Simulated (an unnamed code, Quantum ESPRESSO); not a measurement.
# 1T-HfTe2, 1 layer: the energy at a withheld member of a series

Method. Quantum ESPRESSO 7.5, PBE, GBRV ultrasoft. Cell and atoms are first relaxed; each strained cell is then held and the atoms relax in it. A periodic run with 15 Å of vacuum in the starting cell gives the vacuum levels, and bands follow along a path. The series steps biaxial strain. Energies count from the lowest.

| biaxial strain | energy (eV) |
| --- | --- |
| -4 % | 0.0692 |
| -3 % | 0.0359 |
| -2 % | 0.0153 |
| -1 % | 0.0043 |
| 0 % | 0.0000 |
| 1 % | 0.0047 |
| 2 % | 0.0195 |
| 3 % | 0.0428 |

**Question.** What is the energy at 4 %?

**Fit.** The rows at 2 % and 3 % give a slope of (0.0428 − (0.0195))/(3 − (2)) = 0.0233, so a straight line gives 0.0661 eV. A parabola through these and the row at 1 % gives 0.0746 eV.

What the calculation gave: 0.0738 eV. The line misses by −0.0077 and the parabola by +0.0008 eV. The parabola does better.

Caveats: Semilocal gaps are too small; the 1×1 cell can't ripple over many cells under compression as a free sheet would. No spin-orbit coupling.

Measured cost of this study's runs, whether or not they are used above (PBE, HfTe2, 3 atoms), all on 4 MPI ranks of Arm Neoverse V1, shared host:

| program | run | k-mesh | cutoff | runs | wall time |
| --- | --- | --- | --- | --- | --- |
| Quantum ESPRESSO's pw.x | relaxation of atoms | 12×12×1 | 50 Ry | 9 | 73 s to 2.7 min each |
| Quantum ESPRESSO's pw.x | SCF | 12×12×1 | 40 Ry | 9 | 19 to 26 s each |
| Quantum ESPRESSO's pp.x | post-processing | – | – | 9 | 1.1 to 1.2 s each |
| Quantum ESPRESSO's pw.x | bands at fixed density | – | 40 Ry | 9 | 17 to 20 s each |

Each time is that of one step. Some steps read the files of earlier runs, which need not all be listed here.
